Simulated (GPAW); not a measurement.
# Core-hole calculation of the Zn K edge in ZnNi (Pm-3m)

What does one-electron theory with a core hole give for the Zn K edge of ZnNi (Pm-3m)?

Main program and level: GPAW 26.7.0; X-ray absorption from dipole matrix elements to empty bands, plane-wave PAW LDA.

The database entry behind the starting cell is an old determination (1936), so it need not match the best structure at ambient conditions.

**1. Starting point**

It takes space group Pm-3m (No. 221, cubic). Conventional cell: a = 2.908 Å, b = 2.908 Å, c = 2.908 Å, α = 90.00°, β = 90.00°, γ = 90.00°. Zn has 8 Ni at 2.52 Å nearest. Ni has 8 Zn at 2.52 Å nearest. Farther neighbours are not listed.

Coordinates:

```cif
data_structure
_symmetry_space_group_name_H-M 'P 1'
_symmetry_Int_Tables_number 1
_cell_length_a 2.9083
_cell_length_b 2.9083
_cell_length_c 2.9083
_cell_angle_alpha 90.000
_cell_angle_beta 90.000
_cell_angle_gamma 90.000
_cell_volume 24.60
loop_
_atom_site_label
_atom_site_type_symbol
_atom_site_fract_x
_atom_site_fract_y
_atom_site_fract_z
_atom_site_occupancy
Zn1 Zn 0.50000 0.50000 0.50000 1
Ni2 Ni 0.00000 0.00000 0.00000 1
```

**2. The field without a hole**

The ground state comes first: it tells whether the system has a gap, which decides how the excited electron is treated.

Input file scf.py:

```python
import numpy as np
from ase import Atoms
from ase.parallel import parprint, paropen
from gpaw import GPAW, PW, FermiDirac, Mixer, MixerDif, setup_paths
from gpaw.test import gen
setup_paths.insert(0, '.')
gen('Zn', name='nch1s', xcname='LDA', corehole=(1, 0, 0), write_xml=True)
from gpaw.mpi import world
world.barrier()

atoms = Atoms('ZnNi',
    cell=[[2.9083, 0, 0],
     [0, 2.9083, 0],
     [0, 0, 2.9083]],
    scaled_positions=[[0.5, 0.5, 0.5],
     [0, 0, 0]],
    magmoms=[0.0, 2.0],
    pbc=True)
atoms.calc = calc = GPAW(legacy_gpaw=True, mode=PW(430, force_complex_dtype=True), xc='LDA', setups={0: 'nch1s'},
    kpts={'size': (9, 9, 9), 'gamma': True}, occupations=FermiDirac(0.05),
    charge=0, mixer=MixerDif(0.05, 8, 50), maxiter=150,
    convergence={'density': 0.0001, 'eigenstates': 1e-6}, txt='scf.txt')
energy = atoms.get_potential_energy() + calc.get_reference_energy()
ef = calc.get_fermi_level()
out = dict(energy=energy, fermi=ef, forces=atoms.get_forces().tolist(), magmoms=atoms.get_magnetic_moments().tolist())
parprint(f'all-electron energy {energy:.4f} eV, Fermi level {ef:.4f} eV')
ev = np.array([[calc.get_eigenvalues(k, s) for k in range(len(calc.get_ibz_k_points()))] for s in range(calc.get_number_of_spins())])
out['homo'], out['lumo'], out['counts'] = ev[ev < ef].max(), ev[ev > ef].min(), sorted(set((ev < ef).sum((0, 2)).tolist()))
out['filled'] = (ev[:, 0] < ef).sum(1).tolist()
import json
with paropen('out.json', 'w') as f:
    json.dump(out, f)
```

Launch:

```console
OMP_NUM_THREADS=1 mpirun -n 2 gpaw python scf.py
```

Numbers of over 12 decimals in the logs are rounded to 6 here.

Log:

```text
Input parameters:
  convergence: {density: 0.0001,
                eigenstates: 1e-06}
  kpts: {gamma: True,
         size: (9, 9, 9)}
  maxiter: 150
  mixer: {backend: pulay,
          beta: 0.05,
          method: difference,
          nmaxold: 8,
          weight: 50}
  mode: {ecut: 430.0,
         force_complex_dtype: True,
         name: pw}
  occupations: {fixmagmom: False,
                name: fermi-dirac,
                width: 0.05}
  setups: {0: nch1s}

Initialize ...

[... PAW data sets ...]

Reference energy: -90088.497574  # eV

Spin-polarized calculation.
Initial magnetic moment: 2.000000

[... convergence settings ...]
Symmetries present (total): 48
  [... symmetry matrices ...]

729 k-points: 9 x 9 x 9 Monkhorst-Pack grid
35 k-points in the irreducible part of the Brillouin zone
       k-points in crystal coordinates                weights
   0:     0.00000000    0.00000000    0.00000000          1/729
   1:     0.11111111    0.00000000    0.00000000          6/729
   2:     0.11111111    0.11111111    0.00000000         12/729
   3:     0.11111111    0.11111111    0.11111111          8/729
   4:     0.22222222    0.00000000    0.00000000          6/729
   5:     0.22222222    0.11111111    0.00000000         24/729
   6:     0.22222222    0.11111111    0.11111111         24/729
   7:     0.22222222    0.22222222    0.00000000         12/729
   8:     0.22222222    0.22222222    0.11111111         24/729
   9:     0.22222222    0.22222222    0.22222222          8/729
          ...
  34:     0.44444444    0.44444444    0.44444444          8/729

Wave functions: Plane wave expansion
  Cutoff energy: 430.000 eV
  Number of coefficients (min, max): 478, 513
  Pulay-stress correction: 0.000000 eV/Ang^3 (de/decut=0.000000)
  Using FFTW library
  Wavefunction extrapolation:
    Improved wavefunction reuse through dual PAW basis

Occupation numbers: Fermi-Dirac:
  width: 0.0500  # eV

Eigensolver
   Davidson(niter=2)

Densities:
  Coarse grid: 14*14*14 grid
  Fine grid: 28*28*28 grid
  Total Charge: 0.000000

Density mixing:
  Method: difference
  Backend: pulay
  Linear mixing parameter: 0.05
  old densities: 8
  Width of damping distribution: 1.1
  Damping of long wavelength oscillations: 50

[... Hamiltonian set-up ...]
Number of atoms: 2
Number of atomic orbitals: 21
Number of bands in calculation: 21
Number of valence electrons: 28
Bands to converge: occupied

... initialized

Initializing position-dependent things.

Density initialized from atomic densities
Creating initial wave functions:
  21 bands from LCAO basis set

Positions:
   0 Zn     1.454150    1.454150    1.454150    ( 0.0000,  0.0000,  0.0000)
   1 Ni     0.000000    0.000000    0.000000    ( 0.0000,  0.0000,  2.0000)

Unit cell:
           periodic     x           y           z      points  spacing
  1. axis:    yes    2.908300    0.000000    0.000000    14     0.2077
  2. axis:    yes    0.000000    2.908300    0.000000    14     0.2077
  3. axis:    yes    0.000000    0.000000    2.908300    14     0.2077

  Lengths:   2.908300   2.908300   2.908300
  Angles:   90.000000  90.000000  90.000000

Effective grid spacing dv^(1/3) = 0.2077

iter:   1   -11.393927                   +2.0012
iter:   2   -11.338657   -0.72  -1.61    +0.8181
iter:   3   -10.855944   -1.23  -1.74    +0.2345
iter:   4   -10.878662   -2.19  -1.71    +0.2004
iter:   5   -10.943838   -1.48  -1.92    +0.1605
iter:   6   -10.855704   -2.62  -2.44    +0.1455
iter:   7   -10.808777   -2.02  -2.04    +0.1250
iter:   8   -10.810870   -3.78  -2.56    +0.1081
iter:   9   -10.816816c  -3.77  -2.51    +0.0926
iter:  10   -10.796771   -2.79  -2.65    +0.0970
iter:  11   -10.796700   -4.54  -3.58    +0.1044
iter:  12   -10.796899c  -5.10  -3.69    +0.0563
iter:  13   -10.797302c  -4.63  -3.61    +0.0247
iter:  14   -10.796914c  -4.86  -3.50    -0.0094
iter:  15   -10.796890c  -5.73  -3.74    -0.0098
iter:  16   -10.796891c  -7.49c -4.31c   -0.0087

Converged after 16 iterations.

Dipole moment: (0.000000, 0.000000, 0.000000) |e|*Ang

Total magnetic moment: (0.000000, 0.000000, -0.008734)
Local magnetic moments:
   0 Zn ( 0.000000,  0.000000,  0.000080)
   1 Ni ( 0.000000,  0.000000, -0.009008)

Energy contributions relative to reference atoms: (reference = -90088.497574)

Kinetic:         +1.492012
Potential:       +1.990541
External:        +0.000000
XC:             -14.336452
Entropy (-ST):   -0.012486
Local:           +0.063250
SIC:             +0.000000
--------------------------
Free energy:    -10.803134
Extrapolated:   -10.796891

Spin contamination: 0.000361 electrons
Showing only first 2 kpts
                      Up                     Down
 Kpt  Band  Eigenvalues  Occupancy  Eigenvalues  Occupancy
  0    12      6.40151    1.00000      6.39482    1.00000
  0    13      6.40151    1.00000      6.39482    1.00000
  0    14     14.28700    0.00000     14.28638    0.00000
  0    15     14.28700    0.00000     14.28638    0.00000

  1    12      6.29526    1.00000      6.28867    1.00000
  1    13      6.39294    1.00000      6.38625    1.00000
  1    14     12.61139    0.00000     12.60998    0.00000
  1    15     14.66759    0.00000     14.66687    0.00000

Fermi level: 7.28933

No gap
No difference between direct/indirect transitions

Forces in eV/Ang:
  0 Zn    0.00000    0.00000    0.00000
  1 Ni   -0.00000    0.00000    0.00000
Scalar-relativistic atomic LDA calculation for Zn (Zinc, Z=30)
Core hole in 1s state (1s occupation: 2.0)
600 radial gridpoints.
|------------------------------------------------|
|------------------------------------------------|
[... the atom generator's iteration count ...]

Energy contributions:
-------------------------
Kinetic:    +1820.136505
XC:           -68.759408
Potential:  -3544.299429
-------------------------
Total:      -1792.922333

state      eigenvalue         ekin         rmax
-----------------------------------------------
1s^2.0 :  -349.206168   449.580746        0.033
2s^2.0 :   -42.473795    85.129008        0.190
2p^6.0 :   -36.877768    83.147768        0.152
3s^2.0 :    -4.724967    18.930386        0.589
3p^6.0 :    -3.060180    16.736648        0.592
3d^10.0:    -0.383140    11.061255        0.564
4s^2.0 :    -0.228494     1.468588        2.078
4p^0.0 :    -0.045217     0.573191        3.031
-----------------------------------------------
(units: Bohr and Hartree)

Generating PAW setup
Kinetic energy of the core from tauc = 1724.019189
Cutoffs:
rc(s)=2.430
rc(p)=2.400
rc(d)=2.230
rc(vbar)=2.260
rc(comp)=2.200
rc(nct)=2.430

Kinetic energy of the core states: 1706.586777
Charge: 0.0
Core electrons: 18.0
Valence electrons: 12.0
Pseudo-core charge: 0.107007
Shape function alpha=2.066
Pseudo-electron charge 3.914685
state    eigenvalue         norm
--------------------------------
4s(2) :    -0.228494     1.130383
*s    :     0.771506
4p(0) :    -0.045217     1.008310
*p    :     0.954783
3d(10):    -0.383140     0.154691
*d    :     0.616860
--------------------------------

Diagonalizing with gridspacing h=0.050

state   all-electron     PAW
-------------------------------
4s:      -0.228494    -0.228671
4p:      -0.045217    -0.045275
3d:      -0.383140    -0.383726
*f:                    0.072913
-------------------------------
all-electron energy -90099.2945 eV, Fermi level 7.2893 eV
```

The job ended after 12 s (2 MPI ranks of Arm Neoverse V2, shared host; peak memory 0.18 GiB).

The mesh shows no gap, so the system is treated as a metal and the core electron is put at the Fermi level (neutral cell).

**3. Spectrum without a core hole, Zn atom 1**

Without a hole the spectrum is the empty density of states of the right symmetry on the absorber, weighted by matrix elements. It needs only the small cell and serves as the baseline. The data set with a hole of occupation 0 only carries the core orbital.

The absorber has 8 Ni at 2.52 Å and 6 Zn at 2.91 Å (cube and octahedron, as in bcc, site symmetry m-3m).

Input file xas.py:

```python
import numpy as np
from ase import Atoms
from ase.parallel import parprint, paropen
from gpaw import GPAW, PW, FermiDirac, Mixer, MixerDif, setup_paths
from gpaw.test import gen
setup_paths.insert(0, '.')
gen('Zn', name='nch1s', xcname='LDA', corehole=(1, 0, 0), write_xml=True)
from gpaw.mpi import world
world.barrier()

atoms = Atoms('ZnNi',
    cell=[[2.9083, 0, 0],
     [0, 2.9083, 0],
     [0, 0, 2.9083]],
    scaled_positions=[[0.5, 0.5, 0.5],
     [0, 0, 0]],
    magmoms=[0.0, 2.0],
    pbc=True)
atoms.calc = calc = GPAW(legacy_gpaw=True, mode=PW(430, force_complex_dtype=True), xc='LDA', setups={0: 'nch1s'},
    kpts={'size': (12, 12, 12), 'gamma': True}, occupations=FermiDirac(0.1),
    charge=0, mixer=MixerDif(0.05, 8, 50), maxiter=150,
    convergence={'density': 0.0001, 'eigenstates': 1e-6}, txt='scf.txt')
energy = atoms.get_potential_energy() + calc.get_reference_energy()
ef = calc.get_fermi_level()
out = dict(energy=energy, fermi=ef, forces=atoms.get_forces().tolist(), magmoms=atoms.get_magnetic_moments().tolist())
parprint(f'all-electron energy {energy:.4f} eV, Fermi level {ef:.4f} eV')
ev = np.array([[calc.get_eigenvalues(k, s) for k in range(len(calc.get_ibz_k_points()))] for s in range(calc.get_number_of_spins())])
out['homo'], out['lumo'], out['counts'] = ev[ev < ef].max(), ev[ev > ef].min(), sorted(set((ev < ef).sum((0, 2)).tolist()))
out['filled'] = (ev[:, 0] < ef).sum(1).tolist()

from ase.units import Ha
from gpaw.xas import dipole_matrix_elements
nb = int(calc.get_number_of_electrons() / 2) + 23
top = nb
nscf = calc.fixed_density(kpts={'size': (6, 6, 6), 'gamma': True},
    convergence={'eigenstates': 1.0}, txt='nscf.txt')
nscf.diagonalize_full_hamiltonian(nbands=nb)
cell = atoms.cell.array
ops = [cell.T @ U.T @ np.linalg.inv(cell.T) for U in nscf.wfs.kd.symmetry.op_scc]
E = np.arange(-25, 34, 0.1)
fwhm = np.interp(E, [4, 25], [1.67, 3.5])
Y, X, zero, highest = 0, 0, 1e9, 1e9
for spin in range(nscf.get_number_of_spins()):
    wfs = nscf.wfs
    A = dipole_matrix_elements(wfs.setups[0])
    eps = np.zeros((wfs.kd.nibzkpts, nb))
    d = np.zeros((3, A.shape[1], wfs.kd.nibzkpts, nb), complex)
    for kpt in wfs.kpt_u:
        if kpt.s == spin and 0 in kpt.P_ani:
            eps[kpt.k] = kpt.eps_n * Ha
            d[:, :, kpt.k] = (kpt.weight * wfs.nspins / 2) ** 0.5 * np.inner(A, kpt.P_ani[0])
    world.sum(eps)
    world.sum(d)
    T = np.einsum('amkn,bmkn->abkn', d, d.conj()).real
    T = sum(np.einsum('ai,ijkn,bj->abkn', R, T, R) for R in ops) / len(ops)
    empty = eps > ef
    zero, highest = min(zero, eps[empty].min()), min(highest, eps[:, top - 1].min())
    lines = [(eps, T, empty)] if spin == 0 else lines + [(eps, T, empty)]
for eps, T, empty in lines:
    f = np.einsum('aakn->akn', T).reshape(3, -1)
    x = eps.ravel() - zero
    w = np.interp(x, E, fwhm) / 2.35482
    g = np.exp(-0.5 * ((E[:, None] - x) / w) ** 2) / (w * (2 * np.pi) ** 0.5)
    Y = Y + (f * empty.ravel()) @ g.T
    X = X + (f * ~empty.ravel()) @ g.T
out.update(E=E.round(2).tolist(), xas=Y.tolist(), xes=X.tolist(), zero=zero, valid=highest - zero, nk=len(eps), nb=nb)
for i in range(0, len(E), 10):
    parprint(f'{E[i]:7.2f}', *(f'{v:10.3e}' for v in Y[:, i]))
import json
with paropen('out.json', 'w') as f:
    json.dump(out, f)
```

Launch:

```console
OMP_NUM_THREADS=1 mpirun -n 2 gpaw python xas.py
```

Log:

```text
Input parameters:
  convergence: {density: 0.0001,
                eigenstates: 1e-06}
  kpts: {gamma: True,
         size: (12, 12, 12)}
  maxiter: 150
  mixer: {backend: pulay,
          beta: 0.05,
          method: difference,
          nmaxold: 8,
          weight: 50}
  mode: {ecut: 430.0,
         force_complex_dtype: True,
         name: pw}
  occupations: {fixmagmom: False,
                name: fermi-dirac,
[...]
4s:      -0.228494    -0.228671
4p:      -0.045217    -0.045275
3d:      -0.383140    -0.383726
*f:                    0.072913
-------------------------------
all-electron energy -90099.3034 eV, Fermi level 7.3028 eV
 -25.00 5.283e-254 5.283e-254 5.283e-254
 -24.00 3.032e-244 3.032e-244 3.032e-244
 -23.00 1.121e-234 1.121e-234 1.121e-234
 -22.00 1.777e-217 1.777e-217 1.777e-217
[...]
32.00  3.557e-07  3.557e-07  3.557e-07
  33.00  4.111e-07  4.111e-07  4.111e-07
[key lines of the parts left out:]
Converged after 14 iterations.
Dipole moment: (-0.000000, -0.000000, 0.000000) |e|*Ang
Free energy:    -10.822829
Fermi level: 7.30283
```

Elapsed: 22 s, on 2 MPI ranks; peak memory 0.25 GiB; 45 s of CPU time.

The Zn K spectrum, Zn atom 1, no core hole (energy from the lowest empty level; intensity scaled to a mean of 1 over the first 20 eV):

```
E (eV)  intensity
 -2.00       0.00
 -1.25       0.02
 -0.50       0.12
  0.25       0.33
  1.00       0.52
  1.75       0.45
  2.50       0.28
  3.25       0.33
  4.00       0.56
  4.75       0.70
  5.50       0.77
  6.25       0.90
  7.00       1.03
  7.75       1.14
  8.50       1.28
  9.25       1.31
 10.00       1.23
 10.75       1.10
 11.50       1.07
 12.25       1.21
 13.00       1.33
 13.75       1.26
 14.50       1.09
 15.25       1.02
 16.00       1.17
 16.75       1.44
 17.50       1.62
 18.25       1.52
 19.00       1.19
 19.75       0.87
 20.50       0.72
 21.25       0.73
 22.00       0.82
 22.75       0.92
 23.50       0.97
 24.25       0.99
 25.00       1.01
 25.75       1.04
 26.50       1.05
 27.25       1.04
 28.00       0.97
 28.75       0.89
 29.50       0.85
 30.25       0.86
 31.00       0.95
 31.75       1.10
```

Main maxima below 30 eV (height): 1.2 eV (0.52), 9.0 eV (1.31), 13.0 eV (1.33), 17.6 eV (1.63) and 26.6 eV (1.06). A K edge sees empty p states on the absorber.

The same matrix elements for filled bands give the Zn K emission of Zn atom 1 (ground-state approximation; energy from the lowest empty level, largest value 1):

```
E (eV)  emission
-24.00      0.00
-23.25      0.00
-22.50      0.00
-21.75      0.00
-21.00      0.00
-20.25      0.00
-19.50      0.00
-18.75      0.00
-18.00      0.00
-17.25      0.00
-16.50      0.00
-15.75      0.00
-15.00      0.00
-14.25      0.00
-13.50      0.00
-12.75      0.00
-12.00      0.00
-11.25      0.00
-10.50      0.00
 -9.75      0.01
 -9.00      0.04
 -8.25      0.11
 -7.50      0.17
 -6.75      0.18
 -6.00      0.20
 -5.25      0.27
 -4.50      0.37
 -3.75      0.58
 -3.00      0.92
 -2.25      0.97
 -1.50      0.69
 -0.75      0.37
  0.00      0.17
  0.75      0.05
  1.50      0.01
  2.25      0.00
  3.00      0.00
```

Emission maxima: -2.6 eV (1.00).

**4. Supercell without a hole, the energy reference**

The photon energy needs a difference of total energies, so the cell and mesh of the coming hole run are first run without a hole.

Changes to scf.py since step 2:

```diff
@@ -10,12 +10,26 @@
 
-atoms = Atoms('ZnNi',
-    cell=[[2.9083, 0, 0],
-     [0, 2.9083, 0],
-     [0, 0, 2.9083]],
-    scaled_positions=[[0.5, 0.5, 0.5],
-     [0, 0, 0]],
-    magmoms=[0.0, 2.0],
+atoms = Atoms('Zn8Ni8',
+    cell=[[5.8166, 0, 0],
+     [0, 5.8166, 0],
+     [0, 0, 5.8166]],
+    scaled_positions=[[0.25, 0.25, 0.25],
+     [0.25, 0.25, 0.75],
+     [0.25, 0.75, 0.25],
+     [0.75, 0.25, 0.25],
+     [0.25, 0.75, 0.75],
+     [0.75, 0.25, 0.75],
+     [0.75, 0.75, 0.25],
+     [0.75, 0.75, 0.75],
+     [0, 0, 0],
+     [0, 0, 0.5],
+     [0, 0.5, 0],
+     [0.5, 0, 0],
+     [0, 0.5, 0.5],
+     [0.5, 0, 0.5],
+     [0.5, 0.5, 0],
+     [0.5, 0.5, 0.5]],
+    magmoms=[0.0, 0.0, 0.0, 0.0, 0.0, 0.0, 0.0, 0.0, 2.0, 2.0, 2.0, 2.0, 2.0, 2.0, 2.0, 2.0],
     pbc=True)
 atoms.calc = calc = GPAW(legacy_gpaw=True, mode=PW(430, force_complex_dtype=True), xc='LDA', setups={0: 'nch1s'},
-    kpts={'size': (9, 9, 9), 'gamma': True}, occupations=FermiDirac(0.05),
+    kpts={'size': (3, 3, 3), 'gamma': True}, occupations=FermiDirac(0.1),
     charge=0, mixer=MixerDif(0.05, 8, 50), maxiter=150,
```

Launch:

```console
OMP_NUM_THREADS=1 mpirun -n 2 gpaw python scf.py
```

Log:

```text
Input parameters:
  convergence: {density: 0.0001,
                eigenstates: 1e-06}
  kpts: {gamma: True,
         size: (3, 3, 3)}
  maxiter: 150
  mixer: {backend: pulay,
          beta: 0.05,
          method: difference,
          nmaxold: 8,
          weight: 50}
  mode: {ecut: 430.0,
         force_complex_dtype: True,
         name: pw}
  occupations: {fixmagmom: False,
                name: fermi-dirac,
[...]
*s    :     0.771506
4p(0) :    -0.045217     1.008310
*p    :     0.954783
3d(10):    -0.383140     0.154691
*d    :     0.616860
--------------------------------

Diagonalizing with gridspacing h=0.050

state   all-electron     PAW
-------------------------------
4s:      -0.228494    -0.228671
4p:      -0.045217    -0.045275
3d:      -0.383140    -0.383726
*f:                    0.072913
-------------------------------
all-electron energy -720794.3538 eV, Fermi level 7.2367 eV
[key lines of the parts left out:]
Converged after 17 iterations.
Dipole moment: (-0.000000, -0.000000, -0.000000) |e|*Ang
Free energy:    -86.552936
Fermi level: 7.23669
```

Wall time 2.2 min (2 MPI ranks); peak memory 0.56 GiB.

Reference energy: -720794.354 eV with the cores included.

[end of part 1 of 3]

[Banner, clock and machine lines of the logs are left out without a mark of their own.]

[Logs are printed without paths, hosts, clocks, repeated set-up lines and the standing remarks that a program may print on its own settings, such as how far it seeks lower states.]

[Hosts, paths, dates, database ids (printed as entryN), source tags and the programs' standing remarks are cut or masked in the printed files.]

[Lists of maxima count a maximum above −3 eV only where it reaches 4 % of the highest in the window and stands out from its surroundings by 2 % of it (1.5 % where it reaches 55 %); shoulders and weaker maxima are passed over, and of the rest the first, up to two pre-edge ones and the few strongest are named.]
